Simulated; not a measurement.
# Photoemission of graphene with a substitutional Cu in every 8 sites, part 4 of 5

Wanted: the XPS lines and the band structure of graphene with a substitutional Cu in every 8 sites.

DFT, PBE, plane-wave PAW, default files, scalar-relativistic.

So far, work function, upper face (eV): step 2 (the plain sheet) 4.25; step 3 (relaxing the atoms) 3.25; step 4 (bands, DOS and potential) 3.32.

In doubt: the core-hole state may not be the lowest (step 5), which bears on core levels.

**5. Core levels by total-energy differences**

XPS shifts tell sites apart. Each chosen atom gets a core hole in a self-consistent pass of its own.

input.yaml

```yaml
crystal:
  lattice:
    - [4.934, 0.0, 0.0]
    - [-2.467, 4.2729693423, 0.0]
    - [0.0, 0.0, 14.6316949909]
  atoms:
    - { symbol: Cu_h, position: [0.8316413257, 0.6652836193, 0.5565786406], spin: 0.6 }
    - { symbol: C, position: [0.6543547114, 0.8424941478, 0.4806395571], spin: 0.3 }
    - { symbol: C, position: [0.3295563891, 0.1673036383, 0.471304601], spin: 0.3 }
    - { symbol: C_h, position: [0.1648963556, 0.3319344933, 0.4675458776] }
    - { symbol: C, position: [0.3295503057, 0.6612205405, 0.4713151697], spin: 0.3 }
    - { symbol: C_h, position: [0.6543795253, 0.3108913652, 0.4805923021], spin: 0.3 }
    - { symbol: C, position: [0.1860075346, 0.8424926806, 0.4805765726], spin: 0.3 }
    - { symbol: C_h, position: [0.8356040445, 0.167295181, 0.4713211831], spin: 0.3 }
magnetization:
  spin_polarized: true
kpoints:
  mp_grid: { grid: [12, 12, 1] }
scf:
  occupations: { method: fermi_dirac, width: 0.03 }
  n_extra_bands: 8
hamiltonian:
  xc: pbe
  pseudopotentials: { kind: paw }
output:
  forces: true
  write_potential: true
  volumetric_format: []
  core_levels: { shells: { C_h: "1s", Cu_h: "2p" }, counted_from: fermi_level }
efield:
  axis: 3
  dipole_correction: true
```

Launch:

```
dft run input.yaml --threads 4 --pin off --max-ram 12288MiB --backend cpu --events-out ev --progress --plain --runs-dir out
```

Numbers of over 12 decimals in the logs are rounded to 6 here.

The program printed:

```text
[...]
Crystal: 8 atoms, lattice volume = 308.478 Å³
Basis set: ecut = 420 eV, 6019 PW (Γ), exchange–correlation on 72×72×200 points (8 copies of the dense FFT grid, shifted against one another)
Bands: 32, of which v1, the nominal top of the filled ones, is band 24 counted from 1 (23 counted from 0)
Symmetry: 1 space group operations
k-points: 74 of 144 (time reversal used)
[...]
Starting moments: Σ|m| = 2.4 μB on 7 of 8 sites
[...]
SCF iter   1: F=—  HF=-8388.185165 eV  |F-HF|=—  |Δ(HF+E_count)|=         —  Δρ=1.20e-1 (↑1.20e-1 ↓1.20e-1)  dr2=1.97e2  dr2_m=1.98e-1  M=0.799 μB ∫|m|=0.858 μB  β_m=0.30  ethr=3.10e-3  p=0.000 e·Å  D=1.48e-6 V/Å  ΔV_dip=-0.00 eV  dr2_dipole=7.89e0  V_vac-E_F(+/−)=5.39/5.39 eV  ⟨swp⟩=10.5  Hψ=27432  notcnv=0
[...]
SCF iter  19: F=-8374.710631 eV  HF=-8374.710631 eV  |F-HF|=6.66e-10  |Δ(HF+E_count)|=   2.40e-9  Δρ=3.09e-7 (↑3.09e-7 ↓2.54e-7)  dr2=7.56e-10  dr2_m=1.72e-11  M=0.000 μB ∫|m|=0.000 μB  ethr=1.30e-12  p=0.153 e·Å  D=8.95e-2 V/Å  ΔV_dip=-1.31 eV  dr2_dipole=3.95e-11  V_vac-E_F(+/−)=3.32/4.63 eV  ⟨swp⟩=6.4  Hψ=27330  notcnv=0
SCF 1 converged in 19 iterations: F = -8374.710631 eV  dr2 = 7.56e-10
[...]
── core hole 1/4: 2p of Cu_h 0 ──
── 2p of Cu_h 0: 937.389 eV over the cell without the hole, in 15 iterations ──
── core hole 2/4: 1s of C_h 3 ──
── 1s of C_h 3: 283.166 eV over the cell without the hole, in 15 iterations ──
── core hole 3/4: 1s of C_h 5 ──
── 1s of C_h 5: 282.509 eV over the cell without the hole, in 13 iterations ──
── core hole 4/4: 1s of C_h 7 ──
── 1s of C_h 7: 283.789 eV over the cell without the hole, in 12 iterations ──
SCF converged after 19 iterations
Magnetization: 0.0000 μB (23.5000 up, 23.5000 down)
Absolute magnetization: 0.0000 μB (∫|ρ↑−ρ↓|, with the PAW one-centre terms)
[...]
Per-site moments (μB) at R_I (Å): [(-2.2424943106576267e-7, 0.774915), (5.583963960115792e-7, 0.576528), (-3.734331221417085e-7, 0.576519), (9.039349370551203e-7, 0.580845), (-3.726409796658001e-7, 0.576521), (5.542079160376719e-7, 0.576530), (5.548257540840791e-7, 0.576519), (-3.6916478773172276e-7, 0.576528)]
Free energy (F): -8374.710631 eV
[...]
Internal energy: -8374.706888 eV  (E = F + TS)
E sigma→0 (E₀):  -8374.708759 eV
Entropy (-TS):   -0.003743 eV (-0.468 meV/atom)
Fermi energy:    -0.900419 eV
Dipole field:    D = 0.089454 V/Å  (p = 0.152497 e·Å, saw-weighted, corrected)
Work function:   Φ+ = 3.3162 eV   Φ− = 4.6251 eV
[...]
--- Forces (eV/Å), atoms counted from 1 ---
  atom   1  Cu_h    -0.00068842     0.00010394     0.00378651
  atom   2  C        0.00375277    -0.00349029    -0.00975481
  atom   3  C        0.01459403    -0.00732974     0.00403018
  atom   4  C_h      0.00087430     0.00002372     0.00944490
  atom   5  C        0.00036091     0.01802597     0.00419489
  atom   6  C_h     -0.00104178     0.00299814    -0.00826380
  atom   7  C       -0.00457096    -0.00291006    -0.00749715
  atom   8  C_h     -0.01327995    -0.00742141     0.00410868
  max |Σ_I F_I| component: 4.94e-5 eV/Å
--- Band table (eV; the first three rows and the last of 148) ---
  k-point 0 ↑: bands = [... 20 lower, -2.8329, -2.8328, -1.8581, -0.1480, 0.2278, 0.2303, 1.2996, 1.3017, ... 4 higher]
  k-point 1 ↑: bands = [... 20 lower, -3.0242, -2.8814, -1.8542, -0.1056, 0.2769, 0.3665, 1.2606, 1.2971, ... 4 higher]
  k-point 2 ↑: bands = [... 20 lower, -3.4384, -3.0055, -1.8518, -0.0178, 0.3689, 0.4014, 1.3227, 1.4517, ... 4 higher]
  k-point 73 ↓: bands = [... 20 lower, -4.0373, -3.4336, -1.8242, -1.4981, 0.2620, 1.0654, 1.9424, 2.8578, ... 4 higher]
--- Core levels from the Fermi level (as output.core_levels.counted_from types it; a hole's nearest image at 4.9 Å) ---
  atom         alike  shell      binding/eV   shift/eV difference/eV images/eV   SCF
  Cu_h 0           1     2p         937.389     +0.000       937.389         –    15
  C_h 3            1     1s         283.166     +0.000       283.166         –    15
  C_h 5            1     1s         282.509     -0.657       282.509         –    13
  C_h 7            1     1s         283.789     +0.623       283.789         –    12
  the dataset of Cu_h with a 2p hole: scattering error 0.002 eV; free atom: scalar-relativistic, large and small components
  the two lines of Cu_h's 2p: 2p1/2 +13.371 eV and 2p3/2 -6.686 eV off its levels, 1 : 2 in strength
  the dataset of C_h with a 1s hole: scattering error 0.003 eV (0.001 eV in the local channel); free atom: scalar-relativistic, large and small components
  Cu_h 0 2p: stability_check_not_made
  C_h 3 1s: seeded_moment_not_kept, stability_check_not_made
  C_h 5 1s: stability_check_not_made
  C_h 7 1s: stability_check_not_made
```

The job ended after 5.7 min (4 threads of Arm Neoverse V1, shared host; peak memory 1.4 GiB; 23 min of CPU time).

Levels are total-energy differences with one electron taken from the core. The electron goes to the Fermi level, so the difference is a binding energy from E_F. The hole's nearest image is 4.9 Å away.

```csv
atom,region,shell,level (eV),shift (eV),"potential at nucleus, shift (V)",j lines (eV),doubts
Cu1,centre,2p,937.39,-,+0.00,950.76 / 930.70,stability check not made
C4,next shell,1s,283.17,-0.62,-0.67,-,"seeded moment not kept, stability check not made"
C6,centre,1s,282.51,-1.28,-0.16,-,stability check not made
C8,next shell,1s,283.79,+0.00,+0.00,-,stability check not made
```

Levels of p, d and f shells are means over their two j lines, weighted by degeneracy; the splitting comes from the atom's own solve. Shifts count from the last listed atom of each element. A higher potential at the nucleus binds core electrons more tightly, so that column is a rough initial-state shift.

The C 1s lines of the listed atoms alone (other atoms of the cell aren't counted), as Gaussians 0.8 eV wide, no depth weighting. Intensity against C 1s level; read off at these points:

C 1s level (eV), intensity (%) and a bar:
```
   281.10          0 
   281.20          0 
   281.30          0 
   281.40          0 
   281.50          1 
   281.60          2 #
   281.70          4 #
   281.80          8 ###
   281.90         15 ####
   282.00         24 #######
   282.10         36 ###########
   282.20         50 ###############
   282.30         64 ###################
   282.40         76 #######################
   282.50         85 ##########################
   282.60         90 ###########################
   282.70         93 ############################
   282.80         94 ############################
   282.90         95 #############################
   283.00         97 #############################
   283.10         99 ##############################
   283.20        100 ##############################
   283.27        100 ##############################
   283.30        100 ##############################
   283.40         99 ##############################
   283.50         99 ##############################
   283.60         97 #############################
   283.70         93 ############################
   283.80         87 ##########################
   283.90         78 #######################
   284.00         65 ###################
   284.10         51 ###############
   284.20         36 ###########
   284.30         24 #######
   284.40         15 ####
   284.50          8 ##
   284.60          4 #
   284.70          2 #
   284.80          1 
   284.90          0 
   285.00          0 
   285.10          0 
   285.20          0
```

No moment survives the cycle: this start ends non-magnetic.

**6. Density and potential on the grid**

The density, the localisation function and the potential are written on the grid, to look at the bonding.

input.yaml, the sections that differ from step 5:

```yaml
crystal:
  lattice:
    - [4.934, 0.0, 0.0]
    - [-2.467, 4.2729693423, 0.0]
    - [0.0, 0.0, 14.6316949909]
  atoms:
    - { symbol: Cu, position: [0.8316413257, 0.6652836193, 0.5565786406], spin: 0.6 }
    - { symbol: C, position: [0.6543547114, 0.8424941478, 0.4806395571], spin: 0.3 }
    - { symbol: C, position: [0.3295563891, 0.1673036383, 0.471304601], spin: 0.3 }
    - { symbol: C, position: [0.1648963556, 0.3319344933, 0.4675458776] }
    - { symbol: C, position: [0.3295503057, 0.6612205405, 0.4713151697], spin: 0.3 }
    - { symbol: C, position: [0.6543795253, 0.3108913652, 0.4805923021], spin: 0.3 }
    - { symbol: C, position: [0.1860075346, 0.8424926806, 0.4805765726], spin: 0.3 }
    - { symbol: C, position: [0.8356040445, 0.167295181, 0.4713211831], spin: 0.3 }
output:
  forces: true
  write_density: true
  write_potential: true
  elf: true
  volumetric_format: npy
# magnetization, kpoints, scf, hamiltonian, efield: as in step 5
```

The program printed:

```text
[...]
Crystal: 8 atoms, lattice volume = 308.478 Å³
Basis set: ecut = 420 eV, 6019 PW (Γ), exchange–correlation on 72×72×200 points (8 copies of the dense FFT grid, shifted against one another)
Bands: 32, of which v1, the nominal top of the filled ones, is band 24 counted from 1 (23 counted from 0)
Symmetry: 1 space group operations
k-points: 74 of 144 (time reversal used)
[...]
Starting moments: Σ|m| = 2.4 μB on 7 of 8 sites
[...]
SCF iter   1: F=—  HF=-8388.185165 eV  |F-HF|=—  |Δ(HF+E_count)|=         —  Δρ=1.20e-1 (↑1.20e-1 ↓1.20e-1)  dr2=1.97e2  dr2_m=1.98e-1  M=0.799 μB ∫|m|=0.858 μB  β_m=0.30  ethr=3.10e-3  p=0.000 e·Å  D=1.48e-6 V/Å  ΔV_dip=-0.00 eV  dr2_dipole=7.89e0  V_vac-E_F(+/−)=5.39/5.39 eV  ⟨swp⟩=10.5  Hψ=27432  notcnv=0
[...]
SCF iter  19: F=-8374.710631 eV  HF=-8374.710631 eV  |F-HF|=6.64e-10  |Δ(HF+E_count)|=   2.41e-9  Δρ=3.09e-7 (↑3.09e-7 ↓2.54e-7)  dr2=7.56e-10  dr2_m=1.72e-11  M=0.000 μB ∫|m|=0.000 μB  ethr=1.30e-12  p=0.153 e·Å  D=8.95e-2 V/Å  ΔV_dip=-1.31 eV  dr2_dipole=3.95e-11  V_vac-E_F(+/−)=3.32/4.63 eV  ⟨swp⟩=8.0  Hψ=26350  notcnv=0
SCF 1 converged in 19 iterations: F = -8374.710631 eV  dr2 = 7.56e-10
[...]
SCF converged after 19 iterations
Magnetization: 0.0000 μB (23.5000 up, 23.5000 down)
Absolute magnetization: 0.0000 μB (∫|ρ↑−ρ↓|, with the PAW one-centre terms)
[...]
Per-site moments (μB) at R_I (Å): [(-2.2429496504326532e-7, 0.774915), (5.584091004348327e-7, 0.576528), (-3.7348350523601635e-7, 0.576519), (9.039277093242995e-7, 0.580845), (-3.7267733140227546e-7, 0.576521), (5.542255889247666e-7, 0.576530), (5.548525445632412e-7, 0.576519), (-3.691786870031292e-7, 0.576528)]
Free energy (F): -8374.710631 eV
[...]
Internal energy: -8374.706888 eV  (E = F + TS)
E sigma→0 (E₀):  -8374.708759 eV
Entropy (-TS):   -0.003743 eV (-0.468 meV/atom)
Fermi energy:    -0.900419 eV
Dipole field:    D = 0.089454 V/Å  (p = 0.152497 e·Å, saw-weighted, corrected)
Work function:   Φ+ = 3.3162 eV   Φ− = 4.6251 eV
[...]
--- Forces (eV/Å), atoms counted from 1 ---
  atom   1  Cu    -0.00068842     0.00010394     0.00378651
  atom   2  C      0.00375277    -0.00349029    -0.00975481
  atom   3  C      0.01459403    -0.00732974     0.00403018
  atom   4  C      0.00087430     0.00002372     0.00944490
  atom   5  C      0.00036091     0.01802597     0.00419489
  atom   6  C     -0.00104178     0.00299814    -0.00826380
  atom   7  C     -0.00457096    -0.00291006    -0.00749715
  atom   8  C     -0.01327995    -0.00742141     0.00410868
  max |Σ_I F_I| component: 4.94e-5 eV/Å
--- Band table (eV; the first three rows and the last of 148) ---
  k-point 0 ↑: bands = [... 20 lower, -2.8329, -2.8328, -1.8581, -0.1480, 0.2278, 0.2303, 1.2996, 1.3017, ... 4 higher]
  k-point 1 ↑: bands = [... 20 lower, -3.0242, -2.8814, -1.8542, -0.1056, 0.2769, 0.3665, 1.2606, 1.2971, ... 4 higher]
  k-point 2 ↑: bands = [... 20 lower, -3.4384, -3.0055, -1.8518, -0.0178, 0.3689, 0.4014, 1.3227, 1.4517, ... 4 higher]
  k-point 73 ↓: bands = [... 20 lower, -4.0373, -3.4336, -1.8242, -1.4981, 0.2620, 1.0654, 1.9424, 2.8578, ... 4 higher]
```

Run time: 89 s. Hardware: 4 threads; peak memory 1.3 GiB; 5.9 min of CPU time.

Valence density in the ca plane at fractional y = 0.661, with atoms of Cu and C within 0.2 Å of it. It is the smooth field of the valence electrons, not physical close to the nuclei.

Ten steps, logarithmic in the rise over the least value, from '0' (0 e/Å³) to '9' (35 e/Å³), each cell a mean:
```
00000000000000000001135631000000000000000
00000000000000000001259962000000000000000
00000000000000000001259962000000000000000
00000000000000000001135531000000000000000
00000000000000000011222110000000000000000
00000000000000000012211000000000000000000
00000000000000000123211000000000000000000
00000000000000000133321000000000000000000
00000000000000000233321000000000000000000
00000000000000000133321000000000000000000
00000000000000000123211000000000000000000
00000000000000000012211000000000000000000
00000000000000000011212110000000000000000
```
Columns run along c (14.6 Å), rows up along a (4.9 Å). Atoms in or near the plane, at fractional coordinates: Cu at (0.56, 0.83), C at (0.47, 0.33).

Electrostatic potential energy in the ca plane at fractional y = 0.661, with atoms of Cu and C within 0.2 Å of it. With pseudopotentials it is smooth inside the atoms' cores, unlike the true potential.

Ten even steps from '0' (-37 eV) to '9' (4 eV), each cell a mean:
```
99999999999999999999730027899999999999999
99999999999999999999600005899999999999999
99999999999999999999600005899999999999999
99999999999999999998741137999999999999999
99999999999999999987777678999999999999999
99999999999999999987788999999999999999999
99999999999999999875689999999999999999999
99999999999999999720169999999999999999999
99999999999999999600058999999999999999999
99999999999999999720169999999999999999999
99999999999999999875689999999999999999999
99999999999999999987788999999999999999999
99999999999999999988776678999999999999999
```
Columns run along c (14.6 Å; values clipped at the 3rd and 97th percentile), rows up along a (4.9 Å). Atoms in or near the plane, at fractional coordinates: Cu at (0.56, 0.83), C at (0.47, 0.33).

ELF in the ca plane at fractional y = 0.661, with atoms of Cu and C within 0.2 Å of it. It is the smooth field of the valence electrons, not physical close to the nuclei.

Ten even steps from '0' (0.00) to '9' (0.76), each cell a mean:
```
00000000000000001245323322222100000000000
00000000000000001122238942222110000000000
00000000000000001233238842222110000000000
00000000000000001345433322221100000000000
00000000000000002467753222221100000000000
00000000000000012578864221111000000000000
00000000000000014799974211000000000000000
00000000000000025876785200000000000000000
00000000000000036851475200000000000000000
00000000000000025886785200000000000000000
00000000000000014799974211000000000000000
00000000000000002578764222111000000000000
00000000000000002467742211221100000000000
```
Columns run along c (14.6 Å), rows up along a (4.9 Å). Atoms in or near the plane, at fractional coordinates: Cu at (0.56, 0.83), C at (0.47, 0.33).

(Part 4 of 5 ends here.)

[Logs are printed without paths, hosts, clocks, repeated set-up lines and the standing remarks that a program may print on its own settings, such as how far it seeks lower states.]

[Hosts, paths, dates, database ids (printed as entryN), source tags and the programs' standing remarks are cut or masked in the printed files.]

[Maps of the electrostatic potential energy from the program leave out the sawtooth potential of an applied field or a dipole correction, so their vacuum need not be flat; work functions include it.]
